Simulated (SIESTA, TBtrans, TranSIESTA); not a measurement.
# Green-function transport: 3 layers of V in Fe(100), on the host's in-plane sites, part 2 of 4

Aim: the magnetoresistance of 3 layers of V in Fe(100), on the host's in-plane sites. The current runs along the third cell vector; the first and last atoms are layers of the leads.

SIESTA 5.4.2, TranSIESTA 5.4.2 and TBtrans 5.4.2; LDA, numerical atomic orbitals (SZP), PseudoDojo norm-conserving files converted to PSML; Green functions with half-infinite leads (the session's first sound run).

So far. Step 2 (The electrode): SIESTA lists orbital radii in bohr. The longest on the lead's atoms, 6.52 bohr, is 3.45 Å, so two such orbitals overlap up to 6.90 Å; the nearest atoms of layers two apart are 10.11 Å apart. The projectors of the pseudopotentials let the Hamiltonian reach a little farther than the overlap.

## Step 3: Self-consistent junction, 0 V, case parallel

This step: LDA, numerical atomic orbitals (SZP), PseudoDojo norm-conserving files converted to PSML; open system by non-equilibrium Green functions (TranSIESTA 5.4.2).

The scattering region is made self-consistent with the leads attached; the density comes from a contour in the complex plane, and the charge is free to flow in or out.

Input file DEV.fdf:

```
SystemLabel DEV
NumberOfAtoms 20
NumberOfSpecies 2
%block ChemicalSpeciesLabel
  1 26 Fe
  2 23 V
%endblock ChemicalSpeciesLabel
LatticeConstant 1.0 Ang
%block LatticeVectors
  2.830000 0.000000 0.000000
  0.000000 2.830000 0.000000
  0.000000 0.000000 29.061474
%endblock LatticeVectors
AtomicCoordinatesFormat Ang
%block AtomicCoordinatesAndAtomicSpecies
  0.000000 0.000000 0.707500 1
  1.415000 1.415000 2.122500 1
  0.000000 0.000000 3.537500 1
  1.415000 1.415000 4.952500 1
  0.000000 0.000000 6.367500 1
  1.415000 1.415000 7.782500 1
  0.000000 0.000000 9.197500 1
  1.415000 1.415000 10.612500 1
  0.000000 0.000000 12.154412 2
  1.415000 1.415000 13.823237 2
  0.000000 0.000000 15.492062 2
  1.415000 1.415000 17.033974 1
  0.000000 0.000000 18.448974 1
  1.415000 1.415000 19.863974 1
  0.000000 0.000000 21.278974 1
  1.415000 1.415000 22.693974 1
  0.000000 0.000000 24.108974 1
  1.415000 1.415000 25.523974 1
  0.000000 0.000000 26.938974 1
  1.415000 1.415000 28.353974 1
%endblock AtomicCoordinatesAndAtomicSpecies
%block DM.InitSpin
  1 2.50
  2 2.50
  3 2.50
  4 2.50
  5 2.50
  6 2.50
  7 2.50
  8 2.50
  12 2.50
  13 2.50
  14 2.50
  15 2.50
  16 2.50
  17 2.50
  18 2.50
  19 2.50
  20 2.50
%endblock DM.InitSpin
XC.Functional LDA
XC.Authors PW92
PAO.BasisSize SZP
PAO.EnergyShift 0.01 Ry
PAO.SplitNorm 0.15
Mesh.Cutoff 300 Ry
ElectronicTemperature 300 K
Spin polarized
MaxSCFIterations 200
SCF.MustConverge true
SCF.DM.Tolerance 0.002
SCF.H.Tolerance 0.03 eV
TS.SCF.DM.Tolerance 0.0001
TS.SCF.H.Tolerance 2.205e-04 Ry
SCF.Mixer.Method Pulay
SCF.Mixer.Weight 0.05
SCF.Mixer.History 10
WriteMullikenPop 1
%block kgrid.MonkhorstPack
  10 0 0 0.0
  0 10 0 0.0
  0 0 2 0.0
%endblock kgrid.MonkhorstPack
%block TS.Elecs
  Left
  Right
%endblock TS.Elecs
%block TS.Elec.Left
  HS ELEC.TSHS
  DM-init bulk
  chemical-potential Left
  semi-inf-direction -A3
  electrode-position 1
  bulk true
  Eta 0.0001 eV
  Out-of-core true
  tbt.Out-of-core false
%endblock TS.Elec.Left
%block TS.Elec.Right
  HS ELEC.TSHS
  DM-init bulk
  chemical-potential Right
  semi-inf-direction +A3
  electrode-position end -1
  bulk true
  Eta 0.0001 eV
  Out-of-core true
  tbt.Out-of-core false
%endblock TS.Elec.Right
%block TS.ChemPots
  Left
  Right
%endblock TS.ChemPots
%block TS.ChemPot.Left
  mu V/2
  contour.eq
    begin
      C-Left
      T-Left
    end
%endblock TS.ChemPot.Left
%block TS.Contour.C-Left
  part circle
  from -110.0 eV + V/2 to -10 kT + V/2
  points 40
  method g-legendre
%endblock TS.Contour.C-Left
%block TS.Contour.T-Left
  part tail
  from prev to inf
  points 10
  method g-fermi
%endblock TS.Contour.T-Left
%block TS.ChemPot.Right
  mu -V/2
  contour.eq
    begin
      C-Right
      T-Right
    end
%endblock TS.ChemPot.Right
%block TS.Contour.C-Right
  part circle
  from -110.0 eV - V/2 to -10 kT - V/2
  points 40
  method g-legendre
%endblock TS.Contour.C-Right
%block TS.Contour.T-Right
  part tail
  from prev to inf
  points 10
  method g-fermi
%endblock TS.Contour.T-Right
TS.Elecs.Neglect.Principal true
TS.Contours.Eq.Pole 2.5 eV
%block TS.Contours.nEq
  neq
%endblock TS.Contours.nEq
%block TS.Contour.nEq.neq
  part line
  from -|V|/2 - 5 kT to |V|/2 + 5 kT
  delta 0.02 eV
  method mid-rule
%endblock TS.Contour.nEq.neq
Diag.ParallelOverK true
SaveElectrostaticPotential true
DM.UseSaveDM true
SolutionMethod transiesta
TS.Voltage 0 eV
TS.SCF.dQ.Converge false
TS.Contours.nEq.Eta 0.005 eV
```

Started as:

```console
$ OMP_NUM_THREADS=1 mpirun -n 4 siesta DEV.fdf > parallel.scf0.out
```

The log of the run:

```text
[set-up: chosen lines alone; mixer, timer, moment and ruler lines and repeats of a warning are left out throughout]
                           *  WELCOME TO SIESTA  *
reinit: Reading from file DEV.fdf
reinit: System Label: DEV
Semicore shell(s) with  8 electrons included in the valence for Fe
Semicore shell(s) with  8 electrons included in the valence for V
# WARNING: This information might be incomplete!
siesta: System type = bulk
initatomlists: Number of atoms, orbitals, and projectors:     20   260   360
redata: Spin configuration                          = collinear
redata: Mesh Cutoff                                 =   300.0000 Ry
redata: Max. number of SCF Iter                     =      200
Total number of electrons:   311.000000
siesta: k-grid: Number of k-points = 116
Electrode: Left has very few k-points in the semi-infinite direction, at least 20 is recommended.
ts: Voltage                                         =    0.0000 Volts
ts: Electronic temperature                          =  300.000000 K
ts: Solution method                                 =    BTD
ts:           >> Electrodes <<
ts: >> Left
ts:   Semi-infinite direction for electrode         = negative wrt. E3
ts:   Chemical shift                                =    0.000000 eV
ts:   Electronic temperature                        =  300.000000 K
ts:   Bulk H, S in electrode region                 =    T
ts: >> Right
ts:   Semi-infinite direction for electrode         = positive wrt. E3
ts:   Chemical shift                                =    0.000000 eV
ts:   Electronic temperature                        =  300.000000 K
ts:   Bulk H, S in electrode region                 =    T
ts:            >> Residual contour <<
ts:    Number of poles                              =   16
ts:          >> Equilibrium contour <<
 Left principal cell is perfect!
 Right principal cell is perfect!
Attempting to read DM, EDM from TSDE file... Failed...
Attempting to read DM from file... Failed...
transiesta: Initialization run using siesta
InitMesh: MESH = 30 x 30 x 320 = 288000
InitMesh: Mesh cutoff (required, used) =   300.000   310.579 Ry
[...]
iscf     Eharris(eV)        E_KS(eV)     FreeEng(eV)     dDmax    Ef(eV) dHmax(eV)
   scf:    1   -60217.035250   -62721.028153   -62721.091066  0.912270 -2.795262537.954321
   scf:    2   155576.030657     4124.837351     4124.815391  0.854691  7.402839**********
   scf:    3   -78321.317131   -60049.363252   -60049.419772  0.889030 -2.525947881.416680
   scf:    4   -64224.370283   -63875.045293   -63875.082394  0.353784 -2.473801 90.971797
   scf:    5   -63865.109165   -63881.790067   -63881.833989  0.063536 -2.660591105.340515
   scf:    6   -63913.379607   -63917.685241   -63917.728077  0.046663 -2.925431  7.490137
   scf:    7   -63922.756047   -63920.789440   -63920.830772  0.029436 -3.238810 12.157825
   scf:    8   -63897.562369   -63914.546733   -63914.586601  0.030997 -3.721043 37.378666
   scf:    9   -63884.099729   -63906.312164   -63906.351261  0.038948 -4.358067 78.350614
   scf:   10   -63853.922069   -63914.868475   -63914.910933  0.099489 -4.456862 64.228770
   scf:   11   -63926.108681   -63921.014301   -63921.056294  0.013713 -4.549312 47.560633
   scf:   12   -63919.337124   -63927.478380   -63927.520068  0.046451 -4.676725 18.311645
   scf:   13   -63928.876490   -63928.634259   -63928.676177  0.010944 -4.646498  2.204868
   scf:   14   -63928.681981   -63928.665754   -63928.707503  0.002066 -4.641203  0.294802
   scf:   15   -63928.656440   -63928.663374   -63928.705083  0.000843 -4.641358  1.160190
   scf:   16   -63928.730221   -63928.698636   -63928.739999  0.005154 -4.628926  0.355106
   scf:   17   -63928.711841   -63928.705522   -63928.747001  0.001714 -4.619652  0.360844
   scf:   18   -63928.705497   -63928.705537   -63928.747009  0.000310 -4.618576  0.291760
   scf:   19   -63928.715518   -63928.710903   -63928.752641  0.002190 -4.612465  0.342295
   scf:   20   -63928.707413   -63928.709477   -63928.751107  0.000924 -4.610777  0.144183
   scf:   21   -63928.719591   -63928.714580   -63928.756583  0.002664 -4.606747  0.244995
   scf:   22   -63928.725521   -63928.719772   -63928.762229  0.003912 -4.601274  0.214809
   scf:   23   -63928.721682   -63928.720881   -63928.763378  0.001247 -4.600298  0.080083
   scf:   24   -63928.721484   -63928.721232   -63928.763751  0.000648 -4.601415  0.129037
[... further lines left out ...]
ts-q:   118.528    95.533     0.474    95.533     0.465  0.383E-03  0.344E+02
ts-scf:   14   -80388.533882   -80388.529064   -80388.529064  0.000218 -4.604349  0.007368
ts-q:   118.529    95.533     0.473    95.533     0.465  0.171E-03  0.344E+02
ts-scf:   15   -80388.496014   -80388.512491   -80388.512491  0.001170 -4.604349  0.014786
ts-q:   118.529    95.533     0.473    95.533     0.465  0.165E-03  0.344E+02
ts-scf:   16   -80388.511203   -80388.511846   -80388.511846  0.000080 -4.604349  0.013888
ts-q:   118.529    95.533     0.473    95.533     0.465  0.954E-04  0.344E+02
ts-scf:   17   -80388.508261   -80388.510048   -80388.510048  0.000225 -4.604349  0.009106
ts-q:   118.530    95.533     0.473    95.533     0.465  0.129E-03  0.344E+02
ts-scf:   18   -80388.526087   -80388.518047   -80388.518047  0.000881 -4.604349  0.009198
ts-q:   118.530    95.533     0.472    95.533     0.465  0.233E-03  0.344E+02
ts-scf:   19   -80388.527838   -80388.522948   -80388.522948  0.000274 -4.604349  0.006091
ts-q:   118.530    95.533     0.472    95.533     0.465  0.233E-03  0.344E+02
ts-scf:   20   -80388.523902   -80388.523424   -80388.523424  0.000173 -4.604349  0.002441
ts-q:   118.530    95.533     0.472    95.533     0.465  0.281E-03  0.344E+02
ts-scf:   21   -80388.522475   -80388.522953   -80388.522953  0.000031 -4.604349  0.003062
ts-q:   118.530    95.533     0.472    95.533     0.465  0.306E-03  0.344E+02
ts-scf:   22   -80388.521924   -80388.522439   -80388.522439  0.000166 -4.604349  0.003807
ts-q:   118.530    95.533     0.472    95.533     0.465  0.179E-03  0.344E+02
ts-scf:   23   -80388.518471   -80388.520444   -80388.520444  0.000239 -4.604349  0.004383
ts-q:   118.531    95.533     0.472    95.533     0.465  0.325E-03  0.344E+02
ts-scf:   24   -80388.526076   -80388.523271   -80388.523271  0.000044 -4.604349  0.004237
ts-q:   118.530    95.533     0.472    95.533     0.465  0.276E-03  0.344E+02
ts-scf:   25   -80388.521786   -80388.522525   -80388.522525  0.000013 -4.604349  0.002019
SCF Convergence by DM+H criterion
max |DM_out - DM_in|         :     0.0000130728
max |H_out - H_in|      (eV) :     0.0020187389
     Q(TS) - Q(dev)          :     0.0002755299
SCF cycle converged after 25 iterations
[...]
siesta: E_KS(eV) =           -63928.9727
[...]
Max    0.854463    constrained
[...]
Max    0.854463    constrained
[...]
transiesta: Charge distribution, target =    311.00000
Total charge                  [Q]  :    172.69042    138.30985    311.00028
Device                        [D]  :     63.79911     54.73137
Left                          [E1] :    54.09589     41.43710
Left                 / device [C1] :     0.24961      0.22214
Right                         [E2] :    54.09589     41.43710
Right                / device [C2] :     0.22084      0.24421
Other                         [O]  :      0.22907      0.23793
Excess charge                [dQ]  :  2.75530E-04
[...]
siesta: Final energy (eV):
siesta:  Band Struct. =  -11085.556816
siesta:       Kinetic =   29292.837175
siesta:       Hartree =   21313.640675
siesta:         Edftu =       0.000000
siesta:       Eso     =       0.000000
siesta:    Ext. field =       0.000000
siesta:         Exch. =   -8365.749919
siesta:         Corr. =    -710.412924
siesta:     Bulk bias =       0.000000
siesta:   Exch.-corr. =   -9076.162843
siesta:  Ion-electron =  -73831.499680
siesta:       Ion-ion =  -31627.788075
siesta:       Ekinion =       0.000000
siesta: D3 dispersion =       0.000000
siesta:         Total =  -63928.972748
ts:         E-dN  =       0.000000
ts:     Band Stru =   -4131.223618
ts:       Kinetic =   10393.691637
ts:      Ion-elec =  -71391.903919
ts:         Total =  -80388.522525
siesta:         Fermi =      -4.604349
siesta: Atomic forces (eV/Ang):
siesta:      1    0.000000    0.000000   -0.028249
siesta:      2    0.000000    0.000000    0.012766
siesta:      3    0.000000   -0.000000   -0.006816
siesta:      4   -0.000000    0.000000   -0.012593
siesta:      5    0.000000   -0.000000    0.037378
siesta:      6   -0.000000    0.000000    0.048597
siesta:      7    0.000000    0.000000   -0.117125
siesta:      8    0.000000   -0.000000    0.790971
siesta:      9   -0.000000    0.000000   -0.385832
siesta:     10    0.000000   -0.000000   -0.015920
siesta:     11   -0.000000    0.000000    0.412126
siesta:     12    0.000000   -0.000000   -0.854463
siesta:     13    0.000000    0.000000    0.059662
siesta:     14   -0.000000    0.000000    0.081932
siesta:     15   -0.000000    0.000000   -0.032441
siesta:     16    0.000000    0.000000   -0.023580
siesta:     17   -0.000000    0.000000    0.013030
siesta:     18   -0.000000   -0.000000    0.008417
siesta:     19    0.000000    0.000000   -0.012296
siesta:     20    0.000000   -0.000000    0.028719
siesta: ----------------------------------------
siesta:    Tot   -0.000000   -0.000000    0.004287
[...]
WARNING: BASIS_ENTHALPY and BASIS_HARRIS_ENTHALPY files are deprecated. They will be removed in future releases.
[...]
Mulliken Atomic Populations:
Atom #   charge [q] valence [e]      Sz [e]  Species
     1    -0.000000   16.000000    2.108322  Fe
     2    -0.000000   16.000000    2.108322  Fe
     3    -0.000000   16.000000    2.108316  Fe
     4     0.000077   15.999923    2.108330  Fe
     5    -0.000835   16.000835    2.113397  Fe
     6    -0.001614   16.001614    2.121412  Fe
     7    -0.031573   16.031573    2.360770  Fe
     8     0.067852   15.932148    1.765348  Fe
     9    -0.077231   13.077231   -0.550124  V
    10     0.086397   12.913603   -0.054617  V
    11    -0.076682   13.076682   -0.553593  V
    12     0.069466   15.930534    1.773303  Fe
    13    -0.021774   16.021774    2.308613  Fe
    14    -0.015337   16.015337    2.020093  Fe
    15     0.001631   15.998369    2.102949  Fe
    16    -0.000772   16.000772    2.106430  Fe
    17     0.000118   15.999882    2.108336  Fe
    18     0.000003   15.999997    2.108321  Fe
    19     0.000000   16.000000    2.108322  Fe
    20     0.000000   16.000000    2.108322  Fe
-------------------------------------------
 Total    -0.000276               34.380573
[...]
Job completed
Job completed
```

The job ended after 5.5 min (4 MPI ranks of Arm Neoverse V2, shared host; peak memory 0.96 GiB).

Numbers from this step:

| Quantity | Value |
| --- | --- |
| orbitals | 260 |
| excess charge of the open region | 2.76e-4 e |

Mulliken moment by atom:

| atom | Mulliken moment (μB) |
| --- | --- |
| Fe1 | 2.11 |
| Fe2 | 2.11 |
| Fe3 | 2.11 |
| Fe4 | 2.11 |
| Fe5 | 2.11 |
| Fe6 | 2.12 |
| Fe7 | 2.36 |
| Fe8 | 1.77 |
| V9 | -0.55 |
| V10 | -0.06 |
| V11 | -0.55 |
| Fe12 | 1.77 |
| Fe13 | 2.31 |
| Fe14 | 2.02 |
| Fe15 | 2.10 |
| Fe16 | 2.11 |
| Fe17 | 2.11 |
| Fe18 | 2.11 |
| Fe19 | 2.11 |
| Fe20 | 2.11 |

The open region is not held to a fixed charge; it ends 2.8e-4 electron over neutrality, which is small.

(Continued in part 3 of 4.)

[Logs are printed without paths, hosts, clocks, repeated set-up lines and the standing remarks that a program may print on its own settings, such as how far it seeks lower states.]

[Hosts, paths, dates, database ids (printed as entryN), source tags and the programs' standing remarks are cut or masked in the printed files.]

[The hand estimate by Mott's formula is printed only where it lies within 25 % of the full integral.]
